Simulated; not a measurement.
**One atom changed in wurtzite SiC, supercell**

Question: what does C on a Si site do to the bonds and levels near the site?

Main program and level: unnamed code; Kohn-Sham DFT, PBE, PAW set soft_1, plane waves.

## Step 1: The starting structure

The cell holds 200 atoms: 100 Si and 100 C. Its edges and angles: a = 15.380 Å, b = 15.380 Å, c = 10.096 Å, α = 90.0°, β = 90.0°, γ = 120.0°. Wurtzite SiC (a = 3.076 A, c = 5.048 A), 5 x 5 x 2 conventional cells; every coordinate displaced by a Gaussian of 0.08 A.

## Step 2: Running it

ASE makes the structure inside the script; the seeds are typed, so the same atoms come back each time. Only Γ is sampled; the cell is 10.0 Å or more across in its periodic directions. A smearing of 0.025 eV is typed, for levels that come near the Fermi level; it changes nothing where a wide gap is open. The PAW files are read from a folder beside the script (unnamed code's set soft_1), and the density starts from superposed atoms. No cutoff is typed, so the potentials' recommended one is used (420 eV). Relaxations have a force tolerance of 0.05 eV/Å and at most 120 steps, at fixed cell. The atoms of both cells are relaxed, so that the comparison isn't against displaced atoms; any strain of the cell stays.

Contents of defect.py:

```python
import time
from pathlib import Path
import numpy as np
from ase.build import bulk
from ase.geometry import find_mic
import dft as az

u = bulk('SiC', 'wurtzite', a=3.076, c=5.048, u=0.375)
atoms = u.repeat([5, 5, 2])
atoms.rattle(0.08, seed=60200)
atoms.wrap()
print(atoms.get_chemical_formula(), "-", len(atoms), "atoms; cell", atoms.cell.cellpar().round(3))

def setup(atoms):
    return (
        az.Crystal.from_ase(atoms)
        .calculation()
        .functional("pbe")
        .pseudopotentials("paw", paw={"folder": "./paw"}, xc_functional="pbe")
        .kpoints(1, 1, 1)
        .occupations("fermi_dirac", width=0.025)
    )

def relaxed(atoms):
    steps = []
    calc = setup(atoms).relax(force_tolerance=0.05, max_steps=120).forces()
    keep = lambda event: steps.append(event["data"]) if event["event"] == "relax_step" and event["data"].get("accepted", True) else None
    try:
        az.Session.from_yaml(calc.to_yaml()).plan(threads=4).execute(on_event=keep)
    except az.NonConvergedError as error:
        print("relaxation stopped at the step limit:", str(error).split(". ")[0])
    final = atoms.copy()
    final.set_cell(steps[-1].get("cell_ang", atoms.cell))
    final.positions = steps[-1]["positions_ang"]
    print(f"{len(steps)} steps, energy change {steps[-1]['lagrangian_ev'] - steps[0]['lagrangian_ev']:+.3f} eV, largest force component {steps[-1]['allowed_force_max_ev_ang']:.3f} eV/A", flush=True)
    return final

def gap_of(report):
    e = np.concatenate(report["eigenvalues_ev"]); f = np.concatenate(report["occupations"])
    f = f / f.max()  # a half-filled level counts on both sides, so the gap is then zero
    return e[f > 0.3].max(), e[f < 0.7].min()

site = 188
where = atoms.positions[site].copy()
changed = atoms.copy()
changed[site].symbol = "C"
valence = {'Si': 4, 'C': 4}
results = {}
for name, cell in (("as built", atoms), ("C on site 188", changed)):
    start = time.time()
    final = relaxed(cell)
    final.set_constraint()
    out = setup(final).forces().band_table().populations(orbitals="intrinsic").run(threads=4)
    r = out.report
    rows = np.genfromtxt(Path(out.write_results(name.replace(" ", "_"))) / "populations.tsv", dtype=str, comments="#")
    q = np.array([valence[x] for x in final.symbols]) - np.bincount(rows[:, 0].astype(int), weights=rows[:, 4:].astype(float).sum(1))
    homo, lumo = gap_of(r)
    results[name] = r["free_energy_ev"]
    print(f"\n{name}: F = {r['free_energy_ev']:.4f} eV, gap {max(lumo - homo, 0):.3f} eV, moment {r['magnetization_mub']:.2f} muB, largest force {np.linalg.norm(r['forces_ev_ang'], axis=1).max():.3f} eV/A, {time.time() - start:.0f} s")
    centre = final.positions[site] if len(final) == len(atoms) else where
    where = centre
    d = np.linalg.norm(find_mic(final.positions - centre, final.cell)[0], axis=1)
    moved = np.linalg.norm(find_mic(final.positions - cell.positions, final.cell)[0], axis=1)
    print("  nearest the site: atom, distance (A), charge (e), move in the relaxation (A)")
    for a in np.argsort(d)[:9]:
        print(f"  {final.symbols[a]:2s}{a:4d} {d[a]:7.3f} {q[a]:+7.3f} {moved[a]:7.3f}")
    levels = np.sort(np.concatenate(r["eigenvalues_ev"])) - r["fermi_energy_ev"]
    middle = np.searchsorted(levels, 0)
    print("  levels about E_F (eV):", levels[max(middle - 6, 0) : middle + 6].round(2).tolist())
first, second = results.values()
print(f"\nF(changed) - F(as built) = {second - first:.3f} eV (no chemical potentials taken off)")
```

On the command line:

```bash
$ python defect.py
```

Output:

```text
C100Si100 - 200 atoms; cell [ 15.38   15.38   10.096  90.     90.    120.   ]
DeckWarning: basis.ecutwfc = 420 eV, auto-derived from the records' recommended cutoffs: set by Si (normal level)
4 steps, energy change -49.651 eV, largest force component 0.002 eV/A
DeckWarning: at least one further symmetry operation maps every atom of the structure, as the run holds it, onto an atom to within 1.48e-5 (fractional), and is not used: to satisfy it, and what else the atoms miss by up to 2.00e-5, twice crystal.symmetry.tolerance (1.0e-5) [...]

as built: F = -88713.8406 eV, gap 2.907 eV, moment 0.00 muB, largest force 0.002 eV/A, 116 s
  nearest the site: atom, distance (A), charge (e), move in the relaxation (A)
  Si 188   0.000  +1.003   0.142
  C  141   1.883  -1.003   0.303
  C  181   1.883  -1.003   0.068
  C  189   1.883  -1.003   0.133
  C  187   1.900  -1.003   0.146
  Si 148   3.076  +1.003   0.150
  Si  28   3.076  +1.003   0.178
  Si 196   3.076  +1.003   0.201
  Si 140   3.076  +1.003   0.111
  levels about E_F (eV): [-1.85, -1.85, -1.85, -1.53, -1.44, -1.44, 1.47, 1.47, 1.47, 1.47, 1.47, 1.47]
5 steps, energy change -50.427 eV, largest force component 0.009 eV/A
DeckWarning: the atoms were moved onto the symmetric positions of the space group found under crystal.symmetry.tolerance 1.0e-5 (fractional; no operation is sought that the atoms, as they stand in a round, miss by more than twice it, and no atom is moved by as much as it) [...]
DeckWarning: at least one further symmetry operation maps every atom of the structure, as the run holds it, onto an atom to within 3.70e-5 (fractional), and is not used: no operation is sought that the atoms, as the run holds them, miss by more than 2.00e-5 [...]

C on site 188: F = -88325.6200 eV, gap 2.767 eV, moment 0.00 muB, largest force 0.009 eV/A, 134 s
  nearest the site: atom, distance (A), charge (e), move in the relaxation (A)
  C  188   0.000  +0.089   0.144
  C  141   1.657  -0.718   0.203
  C  189   1.657  -0.718   0.295
  C  181   1.658  -0.718   0.271
  C  187   1.690  -0.729   0.268
  Si 148   3.020  +0.980   0.195
  Si 196   3.020  +0.980   0.149
  Si 140   3.020  +0.980   0.161
  Si  36   3.020  +0.980   0.155
  levels about E_F (eV): [-1.8, -1.8, -1.78, -1.49, -1.39, -1.39, 1.38, 1.49, 1.49, 1.49, 1.51, 1.53]

F(changed) - F(as built) = 388.221 eV (no chemical potentials taken off)
```

Wall time 4.2 min (4 threads of Intel Xeon Platinum 8488C (Sapphire Rapids), shared host); peak memory 3.5 GiB.

## Step 3: What came out

```
distance to the 4 nearest C                    : 1.887 → 1.666 Å on average
energy difference, no chemical potentials      : 388.22 eV
charge on the site (intrinsic atomic orbitals) : +1.00 e (Si) → +0.09 e (C)
gap on the mesh                                : 2.91 → 2.77 eV
```

In words: With C in place of Si the distance from the site to its first shell goes from 1.887 to 1.666 Å for the 4 C. The charges come from a minimal basis that differs from element to element, so they are compared loosely. The distance between filled and empty levels goes from 2.91 to 2.77 eV. The levels of the two cells aren't aligned or projected, so a change can't be laid to the new atom's own level or to a shifted band edge. Only the neutral cell was run, with its images one cell apart, and the energy difference becomes a formation energy only with chemical potentials. Unless the band edges fold onto the sampled k-points, the gap at this level is narrower than the printed one, by up to an eV in wide bands, and a small gap may close. Local and semilocal functionals put gaps too low. The k-sampling is coarse for a crystal this narrow and wasn't tested: gaps can be off by tenths of an eV or more and small forces by their own size; differences on the same mesh are the more reliable part, a hybrid's apart. Notices that the program raised in these runs, those on memory apart: near symmetry operation missed by atoms and structure snapped to symmetry.

[Logs are printed without paths, hosts, clocks, repeated set-up lines and the standing remarks that a program may print on its own settings, such as how far it seeks lower states.]

[Hosts, paths, dates, database ids (printed as entryN), source tags and the programs' standing remarks are cut or masked in the printed files.]

[Scripts of this kind were picked in part by their result: those with far moves, changed bonds, near-zero gaps or large misses at database cells are mostly left out.]
